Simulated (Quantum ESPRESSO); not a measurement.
# Band extrema and thermoelectric coefficients of KCuBr2 (invented, CuAu-ordered zincblende type), part 3 of 8

How do electrons and holes move in KCuBr2 (invented, CuAu-ordered zincblende type)? Find the band edges, their curvature and the transport coefficients against doping.

Quantum ESPRESSO 7.5; DFT PBEsol, scalar-relativistic, plane waves, GBRV ultrasoft pseudopotentials.

So far, gap on the ground-state mesh (eV): step 2 (a first look on a coarse mesh) 1.09; step 3 (relaxation) 1.26. The relaxed cell has a = 4.331, c = 6.758 Å (conventional setting).

### 4. Ground state

The self-consistent density of the unstrained cell, on which its band runs build.

The input, scf.in:

```
 &control
    calculation='scf',
    prefix='x',
    outdir='./tmp',
    pseudo_dir='./pseudo',
    tprnfor=.true.,
    tstress=.true.,
 /
 &system
    ibrav=0,
    nat=4,
    ntyp=3,
    ecutwfc=45.0,
    ecutrho=270.0,
    occupations='fixed',
    nbnd=23,
 /
 &electrons
    conv_thr=1.0d-12,
    mixing_beta=0.7,
    electron_maxstep=100,
 /
ATOMIC_SPECIES
 K      39.0983  K.upf
 Cu     63.5460  Cu.upf
 Br     79.9040  Br.upf
CELL_PARAMETERS angstrom
     4.331006097    0.000000000    0.000000000
     0.000000000    4.331006097    0.000000000
     0.000000000    0.000000000    6.757714634
ATOMIC_POSITIONS crystal
 K      0.000000000   0.000000000   0.000000000
 Cu     0.500000000   0.500000000   0.500000000
 Br     0.000000000   0.500000000   0.326277765
 Br     0.500000000   0.000000000   0.673722235
K_POINTS automatic
 6 6 4 0 0 0
```

The run is started by

```console
OMP_NUM_THREADS=1 mpirun -n 4 pw.x -nk 4 -in scf.in > scf.out
```

The log of the run:

```text
[banner, memory and clock lines left out]
Program PWSCF v.7.5

     Message from routine setup:
     using ibrav=0 with symmetry is DISCOURAGED, use correct ibrav instead

     G-vector sticks info

     bravais-lattice index     =            0
     lattice parameter (alat)  =       8.1844  a.u.
     unit-cell volume          =     855.4094 (a.u.)^3
     number of atoms/cell      =            4
     number of atomic types    =            3
     number of electrons       =        42.00
     number of Kohn-Sham states=           23
     kinetic-energy cutoff     =      45.0000  Ry
     charge density cutoff     =     270.0000  Ry
     scf convergence threshold =      1.0E-12
     mixing beta               =       0.7000
     number of iterations used =            8  plain     mixing
     Exchange-correlation= SLA  PW   PSX  PSC
                           (   1   4  10   8   0   0   0)

     celldm(1)=   8.184415  celldm(2)=   0.000000  celldm(3)=   0.000000
     celldm(4)=   0.000000  celldm(5)=   0.000000  celldm(6)=   0.000000

     crystal axes: (cart. coord. in units of alat)
               a(1) = (   1.000000   0.000000   0.000000 )
               a(2) = (   0.000000   1.000000   0.000000 )
               a(3) = (   0.000000   0.000000   1.560311 )

     reciprocal axes: (cart. coord. in units 2 pi/alat)
               b(1) = (  1.000000  0.000000  0.000000 )
               b(2) = (  0.000000  1.000000  0.000000 )
               b(3) = (  0.000000  0.000000  0.640898 )

     PseudoPot. # 1 for K  read from file:
     ./pseudo/K.upf
     Pseudo is Ultrasoft + core correction, Zval =  9.0
     Using radial grid of  841 points,  6 beta functions with:
                l(1) =   0
                l(2) =   0
                l(3) =   1
                l(4) =   1
                l(5) =   2
                l(6) =   2
     Q(r) pseudized with  6 coefficients,  rinner =    1.500   1.500   1.500
                                                       1.500   1.500

     PseudoPot. # 2 for Cu read from file:
     ./pseudo/Cu.upf
     Pseudo is Ultrasoft + core correction, Zval = 19.0
     Using radial grid of  867 points,  6 beta functions with:
                l(1) =   0
                l(2) =   0
                l(3) =   1
                l(4) =   1
                l(5) =   2
                l(6) =   2
     Q(r) pseudized with  8 coefficients,  rinner =    1.150   1.150   1.150
                                                       1.150   1.150

     PseudoPot. # 3 for Br read from file:
     ./pseudo/Br.upf
     Pseudo is Ultrasoft + core correction, Zval =  7.0
     Using radial grid of  879 points,  6 beta functions with:
                l(1) =   0
                l(2) =   0
                l(3) =   1
                l(4) =   1
                l(5) =   2
                l(6) =   2
     Q(r) pseudized with  8 coefficients,  rinner =    1.200   1.200   1.200
                                                       1.200   1.200

     atomic species   valence    mass     pseudopotential
     K                 9.00    39.09830     K ( 1.00)
     Cu               19.00    63.54600     Cu( 1.00)
     Br                7.00    79.90400     Br( 1.00)

      8 Sym. Ops. (no inversion) found

   Cartesian axes

     site n.     atom                  positions (alat units)
         1        K      tau(   1) = (   0.0000000   0.0000000   0.0000000  )
         2        Cu     tau(   2) = (   0.5000000   0.5000000   0.7801553  )
         3        Br     tau(   3) = (   0.0000000   0.5000000   0.5090946  )
         4        Br     tau(   4) = (   0.5000000   0.0000000   1.0512159  )

     number of k points=    30
                       cart. coord. in units 2pi/alat
        k(    1) = (   0.0000000   0.0000000   0.0000000), wk =   0.0138889
        k(    2) = (   0.0000000   0.0000000   0.1602245), wk =   0.0277778
        k(    3) = (   0.0000000   0.0000000  -0.3204490), wk =   0.0138889
        k(    4) = (   0.0000000   0.1666667   0.0000000), wk =   0.0555556
        k(    5) = (   0.0000000   0.1666667   0.1602245), wk =   0.1111111
        k(    6) = (   0.0000000   0.1666667  -0.3204490), wk =   0.0555556
        k(    7) = (   0.0000000   0.3333333   0.0000000), wk =   0.0555556
        k(    8) = (   0.0000000   0.3333333   0.1602245), wk =   0.1111111
        k(    9) = (   0.0000000   0.3333333  -0.3204490), wk =   0.0555556
        k(   10) = (   0.0000000  -0.5000000   0.0000000), wk =   0.0277778
        k(   11) = (   0.0000000  -0.5000000   0.1602245), wk =   0.0555556
        k(   12) = (   0.0000000  -0.5000000  -0.3204490), wk =   0.0277778
        k(   13) = (   0.1666667   0.1666667   0.0000000), wk =   0.0555556
        k(   14) = (   0.1666667   0.1666667   0.1602245), wk =   0.1111111
        k(   15) = (   0.1666667   0.1666667  -0.3204490), wk =   0.0555556
        k(   16) = (   0.1666667   0.3333333   0.0000000), wk =   0.1111111
[...]
k(   23) = (   0.3333333   0.3333333   0.1602245), wk =   0.1111111
        k(   24) = (   0.3333333   0.3333333  -0.3204490), wk =   0.0555556
        k(   25) = (   0.3333333  -0.5000000   0.0000000), wk =   0.0555556
        k(   26) = (   0.3333333  -0.5000000   0.1602245), wk =   0.1111111
        k(   27) = (   0.3333333  -0.5000000  -0.3204490), wk =   0.0555556
        k(   28) = (  -0.5000000  -0.5000000   0.0000000), wk =   0.0138889
        k(   29) = (  -0.5000000  -0.5000000   0.1602245), wk =   0.0277778
        k(   30) = (  -0.5000000  -0.5000000  -0.3204490), wk =   0.0138889

     Dense  grid:    64091 G-vectors     FFT dimensions: (  45,  45,  72)

     Smooth grid:    34939 G-vectors     FFT dimensions: (  36,  36,  60)

     Initial potential from superposition of free atoms

     starting charge      40.4963, renormalised to      42.0000
     Starting wfcs are   29 randomized atomic wfcs

     per-process dynamical memory:    59.1 Mb

     Self-consistent Calculation

     iteration #  1     ecut=    45.00 Ry     beta= 0.70
     Davidson diagonalization with overlap
     ethr =  1.00E-02,  avg # of iterations =  4.0

     Threshold (ethr) on eigenvalues was too large:
     Diagonalizing with lowered threshold

     Davidson diagonalization with overlap
     ethr =  5.92E-04,  avg # of iterations =  6.5

     total energy              =    -541.31239663 Ry
     estimated scf accuracy    <       0.69047138 Ry

     iteration #  2     ecut=    45.00 Ry     beta= 0.70
     Davidson diagonalization with overlap
     ethr =  1.64E-03,  avg # of iterations =  4.2

     total energy              =    -541.42575777 Ry
[...]
iteration # 20     ecut=    45.00 Ry     beta= 0.70
     Davidson diagonalization with overlap
     ethr =  1.00E-13,  avg # of iterations =  1.4

     total energy              =    -541.70816140 Ry
     estimated scf accuracy    <          3.1E-11 Ry

     iteration # 21     ecut=    45.00 Ry     beta= 0.70
     Davidson diagonalization with overlap
     ethr =  1.00E-13,  avg # of iterations =  1.8

     total energy              =    -541.70816140 Ry
     estimated scf accuracy    <          1.8E-11 Ry

     iteration # 22     ecut=    45.00 Ry     beta= 0.70
     Davidson diagonalization with overlap
     ethr =  1.00E-13,  avg # of iterations =  1.0

     total energy              =    -541.70816140 Ry
     estimated scf accuracy    <          5.4E-12 Ry

     iteration # 23     ecut=    45.00 Ry     beta= 0.70
     Davidson diagonalization with overlap
     ethr =  1.00E-13,  avg # of iterations =  2.0

     End of self-consistent calculation

          k = 0.0000 0.0000 0.0000 (  4411 PWs)   bands (ev):

  -106.4639 -64.0928 -64.0403 -64.0403 -26.2337 -11.3584 -11.1384  -9.8174
    -9.8174  -9.5500  -0.3546   0.0492   0.0492   0.5711   1.2599   1.2599
     2.8111   2.9633   3.7864   3.7864   3.8147   5.0803   7.0028

          k = 0.0000 0.0000 0.1602 (  4371 PWs)   bands (ev):

  -106.4639 -64.0928 -64.0403 -64.0403 -26.2337 -11.4392 -11.0343  -9.8173
    -9.8173  -9.5746  -0.2813   0.0428   0.0428   0.4357   1.2628   1.2628
     2.8112   2.9544   3.7126   3.7999   3.7999   5.5847   7.1494

          k = 0.0000 0.0000-0.3204 (  4372 PWs)   bands (ev):

  -106.4639 -64.0928 -64.0403 -64.0403 -26.2337 -11.4912 -10.9579  -9.8172
    -9.8172  -9.6007  -0.1699   0.0365   0.0365   0.2649   1.2656   1.2656
     2.8114   2.9460   3.6479   3.8134   3.8134   6.3944   6.8777

          k = 0.0000 0.1667 0.0000 (  4373 PWs)   bands (ev):

  -106.4639 -64.0928 -64.0403 -64.0403 -26.2325 -11.3263 -11.1341  -9.8228
    -9.8153  -9.5690  -0.5008   0.0141   0.0709   0.5634   1.1205   1.2448
     2.8849   2.9347   3.4713   3.7484   3.8247   5.6317   7.3793

          k = 0.0000 0.1667 0.1602 (  4367 PWs)   bands (ev):

  -106.4639 -64.0928 -64.0403 -64.0403 -26.2325 -11.3976 -11.0456  -9.8207
    -9.8152  -9.5890  -0.4804   0.0189   0.0660   0.4583   1.1673   1.2456
     2.8854   2.9294   3.4713   3.7606   3.8049   5.9938   7.4494

          k = 0.0000 0.1667-0.3204 (  4350 PWs)   bands (ev):

  -106.4639 -64.0928 -64.0403 -64.0402 -26.2325 -11.4437 -10.9817  -9.8181
    -9.8151  -9.6101  -0.4585   0.0329   0.0612   0.3538   1.2034   1.2465
     2.8859   2.9244   3.4689   3.7729   3.7951   6.6197   7.1137

          k = 0.0000 0.3333 0.0000 (  4356 PWs)   bands (ev):

  -106.4639 -64.0928 -64.0403 -64.0402 -26.2301 -11.2549 -11.1329  -9.8141
    -9.8112  -9.6250  -0.9148   0.1042   0.1163   0.4696   1.0269   1.2134
     2.8499   3.0678   3.1682   3.6375   3.7381   6.5496   7.8378

          k = 0.0000 0.3333 0.1602 (  4356 PWs)   bands (ev):

  -106.4639 -64.0928 -64.0403 -64.0402 -26.2301 -11.2959 -11.0873  -9.8116
    -9.8111  -9.6317  -0.9131   0.0288   0.1145   0.4490   1.1369   1.2101
     2.8506   3.0699   3.1765   3.6465   3.7498   6.5639   7.8822

          k = 0.0000 0.3333-0.3204 (  4364 PWs)   bands (ev):

[...]
2.8512   3.0718   3.1849   3.6555   3.7622   6.5589   8.0015

          k = 0.0000-0.5000 0.0000 (  4346 PWs)   bands (ev):

[...]
2.7808   3.0458   3.2061   3.5356   3.7014   7.0877   8.2472

          k = 0.0000-0.5000 0.1602 (  4346 PWs)   bands (ev):

[...]
2.7845   3.0509   3.2104   3.5416   3.7189   6.7725   8.2393

          k = 0.0000-0.5000-0.3204 (  4376 PWs)   bands (ev):

[...]
2.7880   3.0564   3.2145   3.5475   3.7378   6.5458   8.3941

          k = 0.1667 0.1667 0.0000 (  4363 PWs)   bands (ev):

[...]
2.8781   2.9540   3.3985   3.5125   3.8039   6.1453   7.7961

          k = 0.1667 0.1667 0.1602 (  4362 PWs)   bands (ev):

[...]
2.8804   2.9527   3.3861   3.5513   3.7937   6.4413   7.8124

          k = 0.1667 0.1667-0.3204 (  4344 PWs)   bands (ev):

[...]
2.8822   2.9517   3.3765   3.5873   3.7853   7.0749   7.2702

          k = 0.1667 0.3333 0.0000 (  4349 PWs)   bands (ev):

[...]
2.8378   3.0215   3.1513   3.4017   3.6695   7.0280   8.0446

          k = 0.1667 0.3333 0.1602 (  4361 PWs)   bands (ev):

[...]
k = 0.1667 0.3333-0.3204 (  4362 PWs)   bands (ev):

[...]
k = 0.1667-0.5000 0.0000 (  4344 PWs)   bands (ev):

[...]
k = 0.1667-0.5000 0.1602 (  4358 PWs)   bands (ev):

[...]
k = 0.1667-0.5000-0.3204 (  4360 PWs)   bands (ev):

[...]
k = 0.3333 0.3333 0.0000 (  4362 PWs)   bands (ev):

[...]
k = 0.3333 0.3333 0.1602 (  4358 PWs)   bands (ev):

[...]
2.7986   2.9646   2.9720   3.3021   3.4566   7.5498   8.3863

          k = 0.3333 0.3333-0.3204 (  4336 PWs)   bands (ev):

[...]
2.8033   2.9659   2.9673   3.3290   3.4384   7.9327   8.3500

          k = 0.3333-0.5000 0.0000 (  4380 PWs)   bands (ev):

[...]
2.7784   2.8373   2.9353   3.2655   3.3873   7.5258   7.9545

          k = 0.3333-0.5000 0.1602 (  4370 PWs)   bands (ev):

[...]
2.7824   2.8348   2.9329   3.2946   3.3606   7.7133   8.1710

          k = 0.3333-0.5000-0.3204 (  4360 PWs)   bands (ev):

  -106.4639 -64.0928 -64.0403 -64.0403 -26.2253 -11.1339 -11.1189  -9.8213
    -9.7825  -9.7105  -1.2944  -0.0654   0.0940   0.6444   0.7081   1.3173
     2.7869   2.8326   2.9303   3.3213   3.3347   8.0748   8.3772

          k =-0.5000-0.5000 0.0000 (  4384 PWs)   bands (ev):

  -106.4639 -64.0928 -64.0403 -64.0403 -26.2241 -11.1127 -11.1127  -9.7724
    -9.7724  -9.7724  -1.4484  -0.0968   0.0093   0.7131   0.7131   1.5203
     2.7713   2.7842   2.7842   3.2731   3.2844   7.4658   7.9320

          k =-0.5000-0.5000 0.1602 (  4372 PWs)   bands (ev):

  -106.4639 -64.0928 -64.0403 -64.0403 -26.2241 -11.1112 -11.1112  -9.7749
    -9.7749  -9.7733  -1.4254  -0.0292  -0.0092   0.7177   0.7177   1.3781
     2.7772   2.7835   2.7835   3.2327   3.3157   7.8049   8.0418

          k =-0.5000-0.5000-0.3204 (  4328 PWs)   bands (ev):

  -106.4639 -64.0928 -64.0403 -64.0403 -26.2241 -11.1097 -11.1097  -9.7773
    -9.7773  -9.7739  -1.4012  -0.0688   0.0970   0.7222   0.7222   1.2208
     2.7830   2.7830   2.7838   3.1939   3.3439   8.1701   8.1723

     highest occupied, lowest unoccupied level (ev):     3.8247    5.0803

!    total energy              =    -541.70816140 Ry
     estimated scf accuracy    <          8.9E-13 Ry

     The total energy is the sum of the following terms:
     one-electron contribution =    -516.53995138 Ry
     hartree contribution      =     270.31854649 Ry
     xc contribution           =     -86.83921843 Ry
     ewald contribution        =    -208.64753807 Ry

     convergence has been achieved in  23 iterations

     Forces acting on atoms (cartesian axes, Ry/au):

     atom    1 type  1   force =     0.00000000    0.00000000    0.00000000
     atom    2 type  2   force =     0.00000000    0.00000000    0.00000000
     atom    3 type  3   force =     0.00000000    0.00000000   -0.00001627
     atom    4 type  3   force =     0.00000000    0.00000000    0.00001627

     Total force =     0.000023     Total SCF correction =     0.000001

     Computing stress (Cartesian axis) and pressure

          total   stress  (Ry/bohr**3)                   (kbar)     P=       -0.42
  -0.00000424   0.00000000   0.00000000           -0.62        0.00        0.00
   0.00000000  -0.00000424   0.00000000            0.00       -0.62        0.00
   0.00000000   0.00000000  -0.00000008            0.00        0.00       -0.01

     XML data file, charge density, pseudopotentials, collected wavefunctions
```

Run time: 44 s. Hardware: 4 MPI ranks of Arm Neoverse V2, shared host; peak memory 0.14 GiB; 2.9 min of CPU time.

This step gave:

| Property | Result |
| --- | --- |
| pressure | -0.04167 GPa |

At this level the gap is 1.26 eV on the k-mesh of the self-consistent run, which can miss the band edges.

(Continued in part 4 of 8.)

[Launcher and loader lines and one remark on files are left out of these logs.]

[Logs are printed without paths, hosts, clocks, repeated set-up lines and the standing remarks that a program may print on its own settings, such as how far it seeks lower states.]

[Hosts, paths, dates, database ids (printed as entryN), source tags and the programs' standing remarks are cut or masked in the printed files.]
